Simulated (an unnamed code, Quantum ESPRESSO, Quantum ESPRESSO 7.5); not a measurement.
**1T-PbCl2, 1 layer: response to a perpendicular field**

Wanted: polarisability and gap of 1T-PbCl2, 1 layer against a perpendicular field.

Calculated with Quantum ESPRESSO 7.5; plane-wave DFT, PBE, SG15 norm-conserving pseudopotentials (geometry and cross-check by the unnamed code with PAW datasets; geometry under PBE).

**1. The starting structure**

The cell holds 3 atoms: 2 Cl and 1 Pb. Cell: a = 3.375 Å, b = 3.375 Å, c = 19.894 Å, α = 90.0°, β = 90.0°, γ = 120.0°. It derives from PbCl2. Vacuum lies along c.

**2. Geometry from the unnamed code**

A relaxation in the unnamed code fixes the structure of this slab for the runs on it.

input.yaml reads:

```yaml
crystal:
  lattice:
    - [3.374642, 0.0, 0.0]
    - [-1.687321, 2.9225257007, 0.0]
    - [0.0, 0.0, 19.8943112875]
  atoms:
    - { symbol: Cl, position: [0.6666666667, 0.3333333333, 0.4272578164] }
    - { symbol: Pb, position: [0.0, 0.0, 0.5] }
    - { symbol: Cl, position: [0.3333333333, 0.6666666667, 0.5727421836] }
kpoints:
  mp_grid: { grid: [12, 12, 1] }
hamiltonian:
  xc: pbe
scf:
  occupations: { method: fermi_dirac, width: 0.05 }
  convergence: { dr2_threshold: 1.0e-08 }
efield:
  axis: 3
  dipole_correction: true
  ramp_position: 0.97
  ramp_width: 0.04
relax:
  f_tol: 0.01
  cell: { fix: [c, alpha, beta] }
output:
  write_potential: true
  write_density: true
  volumetric_format: npy
```

Started as:

```
> dft run input.yaml --threads 4 --pin off --max-ram 8192MiB --backend cpu --events-out ev --progress --plain --runs-dir out
```

Numbers of over 12 decimals in the logs are rounded to 6 here.

What it wrote:

```text
Warning: relax.cell: scf.convergence.dr2_threshold = 1e-8 eV is looser than the 3e-10 eV advised for a relaxation that steers and ends on the stress (1e-10 eV for each atom of the cell: 3). What an SCF threshold leaves in a stress goes as its square root, and in the free energy as the threshold itself, and one threshold admits the most on a small cell: [figures from the program's tests cut] Set scf.convergence.dr2_threshold to 3e-10 eV or tighter. The threshold is an SCF's pass mark: one that does not reach it within its budget of iterations ends unconverged, or closes short of it on a stop that the run arms, and scf.convergence.dr2_threshold's page says what that costs each kind of run
Engine: dft, aarch64-unknown-linux-gnu
Pseudopotentials: kind: paw
Pseudopotential: Cl, paw, valence charge 7, recommended cutoff 420 eV (normal), Cl.paw
Pseudopotential: Pb, paw, valence charge 14, recommended cutoff 420 eV (normal), Pb.paw
Functional definition: PBE
  parameter kappa = 0.804
  parameter beta = 0.066725
  exchange = pbe_x(kappa = kappa, mu = beta*pi^2/3)
  correlation = pbe_c(beta = beta)
Crystal: 3 atoms, lattice volume = 196.207 Å³
Basis set: ecut = 420 eV, 3859 PW (Γ), exchange–correlation on 48×48×270 points (8 copies of the dense FFT grid, shifted against one another)
Bands: 18, of which v1, the nominal top of the filled ones, is band 14 counted from 1 (13 counted from 0)
Symmetry: 6 space group operations
k-points: 19 of 144 (time reversal used)
Non-local potential: Cl, projectors of the file, l = 0: 2, l = 1: 2, l = 2: 2
Non-local potential: Pb, projectors of the file, l = 0: 2, l = 1: 2, l = 2: 2, l = 3: 2
PAW form: soft (Blöchl's): semilocal exchange-correlation on the pseudo side does not see the compensation charge
PAW one-centre angular grid: Cl, 110 points (default); XC on 64 Gauss nodes
PAW one-centre angular grid: Pb, 590 points (default); XC on 64 Gauss nodes
Initial density: superposition of atomic densities (neutral atoms: chi_scale 0, normalization atom), corrected by the library's trained network
Initial wavefunctions: pseudopotential atomic-orbital guess
Functional: x = pbe(κ = 0.804, μ = 0.219515), c = pbe(β = 0.066725)
SCF iter   1: F=—  HF=-14063.054318 eV  |F-HF|=—  |Δ(HF+E_count)|=         —  Δρ=3.01e-3  dr2=2.19e-2  ethr=1.77e-3  p=-0.000 e·Å  D=-3.51e-5 V/Å  ΔV_dip=0.00 eV  dr2_dipole=8.22e-8  V_vac-E_F(+/−)=3.75/3.75 eV  ⟨swp⟩=11.8  Hψ=2920  notcnv=0
efield: sawtooth ramp at fractional position 0.9700 (set: `efield.ramp_position`, or a place that a band, a saddle search or an elastic batch's reference lends), width 0.0400; the density the first Hamiltonian is built on has a dipole p = -0.000 e·Å; the dipole correction subtracts the counter field D = -3.51e-5 V/Å, which shifts the + side's vacuum level by +0.00 eV against the − side's; the planar-averaged density in the ramp window peaks in size at 8.4e-6 e/Å³
preconditioner: auto → none  [insulator: Δε(μ)=1.954 eV  Ē_g=16.015 eV  σ=0.050 eV  W_gap=1.00  n_scr=12 (ndim 8)  ℏωp=14.0 eV  f_vac=0.682  D(μ)=0.00/eV (n_scr^D=0)  ε∞_Penn≈1.8]
SCF iter   2: F=—  HF=-14063.050288 eV  |F-HF|=—  |Δ(HF+E_count)|=   4.03e-3  Δρ=2.04e-3  dr2=6.80e-3  ethr=7.81e-5  p=0.000 e·Å  D=1.60e-4 V/Å  ΔV_dip=-0.00 eV  dr2_dipole=1.03e-6  V_vac-E_F(+/−)=3.52/3.52 eV  ⟨swp⟩=3.2  Hψ=935  notcnv=0
SCF iter   3: F=—  HF=-14063.050681 eV  |F-HF|=—  |Δ(HF+E_count)|=   3.94e-4  Δρ=8.95e-4  dr2=2.24e-3  ethr=2.43e-5  p=-0.001 e·Å  D=-5.62e-4 V/Å  ΔV_dip=0.01 eV  dr2_dipole=1.06e-5  V_vac-E_F(+/−)=3.57/3.56 eV  ⟨swp⟩=2.7  Hψ=653  notcnv=0
SCF iter   4: F=—  HF=-14063.050657 eV  |F-HF|=—  |Δ(HF+E_count)|=   2.42e-5  Δρ=2.41e-4  dr2=6.50e-4  ethr=8.01e-6  p=0.002 e·Å  D=1.82e-3 V/Å  ΔV_dip=-0.04 eV  dr2_dipole=1.12e-4  V_vac-E_F(+/−)=3.47/3.50 eV  ⟨swp⟩=2.1  Hψ=515  notcnv=0
SCF iter   5: F=—  HF=-14063.050771 eV  |F-HF|=—  |Δ(HF+E_count)|=   1.14e-4  Δρ=2.79e-4  dr2=1.29e-3  ethr=2.32e-6  p=-0.003 e·Å  D=-3.01e-3 V/Å  ΔV_dip=0.06 eV  dr2_dipole=3.11e-4  V_vac-E_F(+/−)=3.52/3.46 eV  ⟨swp⟩=2.8  Hψ=681  notcnv=0
SCF iter   6: F=—  HF=-14063.050612 eV  |F-HF|=—  |Δ(HF+E_count)|=   1.59e-4  Δρ=1.26e-4  dr2=2.42e-4  ethr=2.32e-6  p=-0.001 e·Å  D=-1.27e-3 V/Å  ΔV_dip=0.03 eV  dr2_dipole=5.79e-5  V_vac-E_F(+/−)=3.51/3.48 eV  ⟨swp⟩=1.7  Hψ=357  notcnv=0
SCF iter   7: F=—  HF=-14063.050584 eV  |F-HF|=—  |Δ(HF+E_count)|=   2.77e-5  Δρ=2.56e-5  dr2=9.05e-6  ethr=8.65e-7  p=-0.000 e·Å  D=-2.66e-4 V/Å  ΔV_dip=0.01 eV  dr2_dipole=2.21e-6  V_vac-E_F(+/−)=3.50/3.50 eV  ⟨swp⟩=2.1  Hψ=406  notcnv=0
SCF iter   8: F=—  HF=-14063.050544 eV  |F-HF|=—  |Δ(HF+E_count)|=   4.02e-5  Δρ=7.46e-6  dr2=1.02e-7  ethr=3.23e-8  p=-0.000 e·Å  D=-3.03e-5 V/Å  ΔV_dip=0.00 eV  dr2_dipole=6.40e-9  V_vac-E_F(+/−)=3.50/3.50 eV  ⟨swp⟩=2.4  Hψ=572  notcnv=0
SCF iter   9: F=—  HF=-14063.050544 eV  |F-HF|=—  |Δ(HF+E_count)|=   5.60e-8  Δρ=7.36e-6  dr2=1.65e-7  ethr=3.63e-10  p=0.000 e·Å  D=1.73e-5 V/Å  ΔV_dip=-0.00 eV  dr2_dipole=3.25e-9  V_vac-E_F(+/−)=3.50/3.50 eV  ⟨swp⟩=3.1  Hψ=736  notcnv=0
SCF iter  10: F=-14063.050544 eV  HF=-14063.050544 eV  |F-HF|=7.56e-9  |Δ(HF+E_count)|=   4.38e-8  Δρ=1.69e-6  dr2=8.32e-9  ethr=3.57e-11  p=-0.000 e·Å  D=-2.85e-6 V/Å  ΔV_dip=0.00 eV  dr2_dipole=8.33e-10  V_vac-E_F(+/−)=3.50/3.50 eV  ⟨swp⟩=8.9  Hψ=2896  notcnv=0
SCF 1 converged in 10 iterations: F = -14063.050544 eV  dr2 = 8.32e-9
  greatest PAW one-centre occupation: 0.986 electrons in one spin orbital (limit 2), on the Pb atom at site 1 (counted from 0), in its partial waves of l = 2
relax step   1: F+E_penalty+E_count = -14063.05054422 eV  Δ(F+E_penalty+E_count) = +0.000e0 eV  max|allowed force component| = 7.503e0 eV/Å  Δτ_max = 0.0000 Å  P = +19.578 GPa  Ω = 196.207 Å³  fix = [c, alpha, beta]  reactions: c +17.734 GPa  (10 SCF iters, accepted)
Crystal: 3 atoms, lattice volume = 204.815 Å³
Basis set: ecut = 420 eV, 3979 PW (Γ), exchange–correlation on 48×48×270 points (8 copies of the dense FFT grid, shifted against one another)
Initial density: handed on by an earlier stage of this run
Initial wavefunctions: those handed on with the density
iter 1 solved again at ethr=7.05e-4 eV; its pass at ethr=3.10e-3 eV (dr2=1.97e-1 eV) is discarded
SCF iter   1: F=—  HF=-14066.126453 eV  |F-HF|=—  |Δ(HF+E_count)|=         —  Δρ=5.48e-3  dr2=1.95e-1  ethr=7.05e-4  p=-0.000 e·Å  D=-1.84e-6 V/Å  ΔV_dip=0.00 eV  dr2_dipole=1.96e-9  V_vac-E_F(+/−)=4.13/4.13 eV  ⟨swp⟩=1.4  Hψ=2659  notcnv=0
[...]
relax step   7: F+E_penalty+E_count = -14068.70289635 eV  Δ(F+E_penalty+E_count) = -1.336e-2 eV  max|allowed force component| = 6.024e-2 eV/Å  Δτ_max = 0.0489 Å  P = -0.148 GPa  Ω = 302.132 Å³  energy of the carried Pulay correction = -3.517e-3 eV  fix = [c, alpha, beta]  reactions: c -0.193 GPa  (8 SCF iters, accepted)
relax step   8: F+E_penalty+E_count = -14068.70371293 eV  Δ(F+E_penalty+E_count) = -8.166e-4 eV  max|allowed force component| = 2.978e-2 eV/Å  Δτ_max = 0.0028 Å  P = -0.071 GPa  Ω = 301.084 Å³  energy of the carried Pulay correction = -3.490e-3 eV  fix = [c, alpha, beta]  reactions: c -0.137 GPa  (5 SCF iters, accepted)
relax step   9: F+E_penalty+E_count = -14068.70392030 eV  Δ(F+E_penalty+E_count) = -2.074e-4 eV  max|allowed force component| = 1.405e-4 eV/Å  Δτ_max = 0.0073 Å  P = -0.029 GPa  Ω = 301.150 Å³  energy of the carried Pulay correction = -3.491e-3 eV  fix = [c, alpha, beta]  reactions: c -0.086 GPa  (6 SCF iters, accepted)
relax step  10: F+E_penalty+E_count = -14068.79008595 eV  Δ(F+E_penalty+E_count) = -8.617e-2 eV  max|allowed force component| = 6.623e-4 eV/Å  Δτ_max = 0.0000 Å  P = +0.405 GPa  Ω = 301.150 Å³  fix = [c, alpha, beta]  reactions: c +0.001 GPa  stress off target by 6.07e-1 GPa on what of the cell is left free  SCF on the basis re-selected at this cell (its energy is not comparable with the rows above)  (8 SCF iters)
relax step  11: F+E_penalty+E_count = -14068.83018857 eV  Δ(F+E_penalty+E_count) = -4.010e-2 eV  max|allowed force component| = 3.167e-3 eV/Å  Δτ_max = 0.0597 Å  P = +0.205 GPa  Ω = 315.320 Å³  energy of the carried Pulay correction = -2.887e-4 eV  fix = [c, alpha, beta]  reactions: c -0.004 GPa  (7 SCF iters, accepted)
relax step  12: F+E_penalty+E_count = -14068.84643246 eV  Δ(F+E_penalty+E_count) = -1.624e-2 eV  max|allowed force component| = 6.653e-3 eV/Å  Δτ_max = 0.0688 Å  P = +0.004 GPa  Ω = 331.650 Å³  energy of the carried Pulay correction = -6.787e-4 eV  fix = [c, alpha, beta]  reactions: c -0.008 GPa  (8 SCF iters, accepted)
iter 1 solved again at ethr=3.03e-7 eV; its pass at ethr=3.10e-3 eV (dr2=8.49e-5 eV) is discarded
SCF iter   1: F=—  HF=-14068.846861 eV  |F-HF|=—  |Δ(HF+E_count)|=         —  Δρ=5.36e-5  dr2=1.74e-6  ethr=3.03e-7  p=-0.000 e·Å  D=-5.50e-6 V/Å  ΔV_dip=0.00 eV  dr2_dipole=2.87e-12  V_vac-E_F(+/−)=5.77/5.77 eV  ⟨swp⟩=3.5  Hψ=3321  notcnv=0
efield: sawtooth ramp at fractional position 0.9700 (set: `efield.ramp_position`, or a place that a band, a saddle search or an elastic batch's reference lends), width 0.0400; the density the first Hamiltonian is built on has a dipole p = -0.000 e·Å; the dipole correction subtracts the counter field D = -5.50e-6 V/Å, which shifts the + side's vacuum level by +0.00 eV against the − side's; the planar-averaged density in the ramp window peaks in size at 1.4e-7 e/Å³
preconditioner: auto → Resta (q_TF=auto, 1.807 Å⁻¹)  ε∞=1.6  [insulator: Δε(μ)=3.079 eV  Ē_g=14.019 eV  σ=0.050 eV  W_gap=1.00  n_scr=40 (ndim 8)  ℏωp=10.8 eV  f_vac=0.695  D(μ)=0.00/eV (n_scr^D=0)  ε∞_Penn≈1.6  vacuum switching on, ρ_ref=1.4e-2 e/Å³]
SCF iter   2: F=—  HF=-14068.847023 eV  |F-HF|=—  |Δ(HF+E_count)|=   1.62e-4  Δρ=2.55e-5  dr2=3.21e-7  ethr=6.20e-9  p=-0.000 e·Å  D=-6.09e-6 V/Å  ΔV_dip=0.00 eV  dr2_dipole=2.47e-12  V_vac-E_F(+/−)=5.77/5.77 eV  ⟨swp⟩=2.0  Hψ=569  notcnv=0
SCF iter   3: F=—  HF=-14068.847056 eV  |F-HF|=—  |Δ(HF+E_count)|=   3.35e-5  Δρ=4.37e-6  dr2=1.47e-8  ethr=1.15e-9  p=-0.000 e·Å  D=-4.89e-6 V/Å  ΔV_dip=0.00 eV  dr2_dipole=2.43e-11  V_vac-E_F(+/−)=5.77/5.77 eV  ⟨swp⟩=2.9  Hψ=592  notcnv=0
SCF iter   4: F=-14068.847058 eV  HF=-14068.847058 eV  |F-HF|=4.19e-8  |Δ(HF+E_count)|=   2.26e-6  Δρ=8.33e-7  dr2=3.27e-9  ethr=3.57e-11  p=-0.000 e·Å  D=-7.45e-6 V/Å  ΔV_dip=0.00 eV  dr2_dipole=8.88e-11  V_vac-E_F(+/−)=5.77/5.77 eV  ⟨swp⟩=12.5  Hψ=2652  notcnv=0
SCF 13 converged in 4 iterations: F = -14068.847058 eV  dr2 = 3.27e-9
relax step  13: F+E_penalty+E_count = -14068.84705835 eV  Δ(F+E_penalty+E_count) = -6.259e-4 eV  max|allowed force component| = 6.738e-3 eV/Å  Δτ_max = 0.0000 Å  P = +0.004 GPa  Ω = 331.650 Å³  fix = [c, alpha, beta]  reactions: c -0.010 GPa  stress off target by 1.01e-2 GPa on what of the cell is left free  SCF on the basis re-selected at this cell (its energy is not comparable with the rows above)  (4 SCF iters)
basis re-selected at this cell: Δ(F+E_penalty+E_count) = -6.259e-4 eV, ΔP = -0.001 GPa vs the last step (what re-selecting the basis moved, of the pressure what is left beyond the Pulay correction that the steps carried, after the strain that the cell walked since its last selection, with what the two solves' SCF thresholds leave and, on support functions, any second-order correction that the steps lacked; it is no m [...]
WARN: The output density's exchange-correlation potential varies sharply where the density is thin. Do not read a vacuum level from v_tot or v_xc, or from such a field of the output density. On a cell that repeats whose density bears no net charge and no dipole along the vacuum's axis use v_es (v_loc + v_h of the components); under efield.dipole_correction with no amplitude use v_es + v_field, which holds any externa [...]
SCF converged after 4 iterations
Free energy (F): -14068.847058 eV
Harris-Foulkes:  -14068.847058 eV  (|F-HF|=4.19e-8)
Internal energy: -14068.847058 eV  (E = F + TS)
E sigma→0 (E₀):  -14068.847058 eV
Fermi energy:    -2.879893 eV
Dipole field:    D = 0.000002 V/Å  (p = 0.000004 e·Å, saw-weighted, corrected)
Work function:   Φ+ = 5.7652 eV   Φ− = 5.7652 eV
Levels:          The Fermi level and band energies are counted from a zero that moves with the ramp; work functions are not
--- Per-component energies (eV) ---
  E_band       = -361.651874
  E_kinetic    = 606.388717
  E_local      = -10638.314044  (includes V_loc(G=0)·N_el)
  E_nonlocal   = 406.937656
  E_hartree    = 4980.476533
  E_xc         = -434.942911
  E_vxc        = -375.877998  (∫ρ·V_xc dr)
  E_paw        = -11720.214501  (= ΣΔE_a)
  E_vpaw       = -321.738409  (= ΣTr[D̂ρ^β])
  E_aug_tail   = 0.000227  (compensation charges beyond the density's cutoff)
  E_efield     = 0.000000  (sawtooth field / dipole correction)
  E_vefield    = -0.000013  (∫n·V_field dr)
  E_ewald      = 2730.821263
  E_smearing   = -0.000000  (= −TS)
  E_closure    = -0.000000  (closes the sum)
  Σ components = -14068.847058   (vs F -14068.847058, Δ=0.00e0)
--- Forces (eV/Å), atoms counted from 1 ---
  atom   1  Cl     0.00000000     0.00000000     0.00660537
  atom   2  Pb     0.00000000    -0.00000000     0.00013323
  atom   3  Cl     0.00000000    -0.00000000    -0.00673801
  max |Σ_I F_I| component: 5.99e-7 eV/Å
--- Stress (GPa, compression-positive) ---
        0.010102       0.000000       0.000000
        0.000000       0.010102       0.000000
        0.000000       0.000000      -0.009651
  P = ⅓ Tr σ = 0.0035 GPa (0.035 kbar)
--- Band table (eV; the first three rows and the last of 19) ---
  k-point 0: bands = [... 10 lower, -5.6782, -5.6782, -5.4764, -5.0676, -1.3967, 0.3488, 0.3488, 2.2736]
  k-point 1: bands = [... 10 lower, -5.7291, -5.6371, -5.4701, -4.9664, -1.2450, 0.2388, 0.4097, 2.4074]
  k-point 2: bands = [... 10 lower, -5.8596, -5.5916, -5.4633, -4.8010, -0.9037, 0.1144, 0.5684, 2.6902]
  k-point 18: bands = [... 10 lower, -6.5333, -5.5001, -5.5000, -4.4761, 0.6468, 0.6468, 0.7706, 4.1682]
--- Relaxed structure (11 steps of the walk, 11 accepted, 2 SCFs on fresh bases) ---
  F+E_penalty+E_count = -14068.84705835 eV   max|allowed force component| = 6.738e-3 eV/Å   (the final SCF, on the basis selected at the relaxed cell)
  cell:  # Å, volume = 331.6504 Å³
    - [4.387433, 0, 0]
    - [-2.193717, 3.799628, 0]
    - [0, 0, 19.8943112875]
  atoms:
    - { symbol: Cl, position: [0.666667, 0.333333, 0.424830] }
    - { symbol: Pb, position: [0, 0, 0.499999] }
    - { symbol: Cl, position: [0.333333, 0.666667, 0.575171] }
```

It took 26 s on 4 threads of Arm Neoverse V2, shared host; peak memory 0.57 GiB; 98 s of CPU time.

Step by step:

| step | energy less that of the first step (eV) | largest force component (eV/Å) | pressure (GPa) | volume (Å³) |
| --- | --- | --- | --- | --- |
| 1 | 0.0000 | 7.5035 | 19.58 | 196.21 |
| 2 | -3.0280 | 3.8937 | 10.90 | 204.82 |
| 3 | -4.6850 | 1.3151 | 4.65 | 224.80 |
| 4 | -5.2394 | 0.4549 | 2.28 | 246.17 |
| 5 | -5.5147 | 0.0603 | 0.98 | 268.18 |
| 6 | -5.6390 | 0.0703 | 0.16 | 291.00 |
| 7 | -5.6524 | 0.0602 | -0.15 | 302.13 |
| 8 | -5.6532 | 0.0298 | -0.07 | 301.08 |
| 9 | -5.6534 | 0.0001 | -0.03 | 301.15 |
| 10* | -5.7395 | 0.0007 | 0.41 | 301.15 |
| 11 | -5.7796 | 0.0032 | 0.20 | 315.32 |
| 12 | -5.7959 | 0.0067 | 0.00 | 331.65 |
| 13* | -5.7965 | 0.0067 | 0.00 | 331.65 |

Relaxation steps marked * repeat the geometry before them on a plane-wave basis chosen anew for their cell, so energy and pressure can jump there.

| cell as run | before | after | change |
| --- | --- | --- | --- |
| a (Å) | 3.375 | 4.387 | +30.0 % |
| b (Å) | 3.375 | 4.387 | +30.0 % |

The atoms that moved most (Å, along periodic axes as changes of fractional coordinates times the final cell, across vacuum about the mean position):

| atom | dx | dy | dz | length |
| --- | --- | --- | --- | --- |
| Cl3 | 0.000 | 0.000 | 0.048 | 0.048 |
| Cl1 | 0.000 | 0.000 | -0.048 | 0.048 |

Final coordinates:

```cif
data_structure
_symmetry_space_group_name_H-M 'P 1'
_symmetry_Int_Tables_number 1
_cell_length_a 4.3874
_cell_length_b 4.3874
_cell_length_c 19.8943
_cell_angle_alpha 90.000
_cell_angle_beta 90.000
_cell_angle_gamma 120.000
_cell_volume 331.65
loop_
_atom_site_label
_atom_site_type_symbol
_atom_site_fract_x
_atom_site_fract_y
_atom_site_fract_z
_atom_site_occupancy
Cl1 Cl 0.66667 0.33333 0.42483 1
Pb2 Pb 0.00000 0.00000 0.50000 1
Cl3 Cl 0.33333 0.66667 0.57517 1
```

Numbers from this step:

| Property | Result |
| --- | --- |
| free energy | -14068.8471 eV |
| Fermi energy | -2.880 eV |
| gap by band count | 3.079 eV |
| symmetry operations | 6 |
| dipole along the normal | 4.38e-6 e·Å |
| vacuum level at the upper face over a Fermi level inside the gap | 5.765 eV |
| vacuum level at the lower face over a Fermi level inside the gap | 5.765 eV |

(Part 1 of 5 ends here.)

[Logs are printed without paths, hosts, clocks, repeated set-up lines and the standing remarks that a program may print on its own settings, such as how far it seeks lower states.]

[Hosts, paths, dates, database ids (printed as entryN), source tags and the programs' standing remarks are cut or masked in the printed files.]

[Maps of the electrostatic potential energy from the unnamed code leave out the sawtooth potential of an applied field or a dipole correction, so their vacuum need not be flat; planar profiles and work functions include it.]
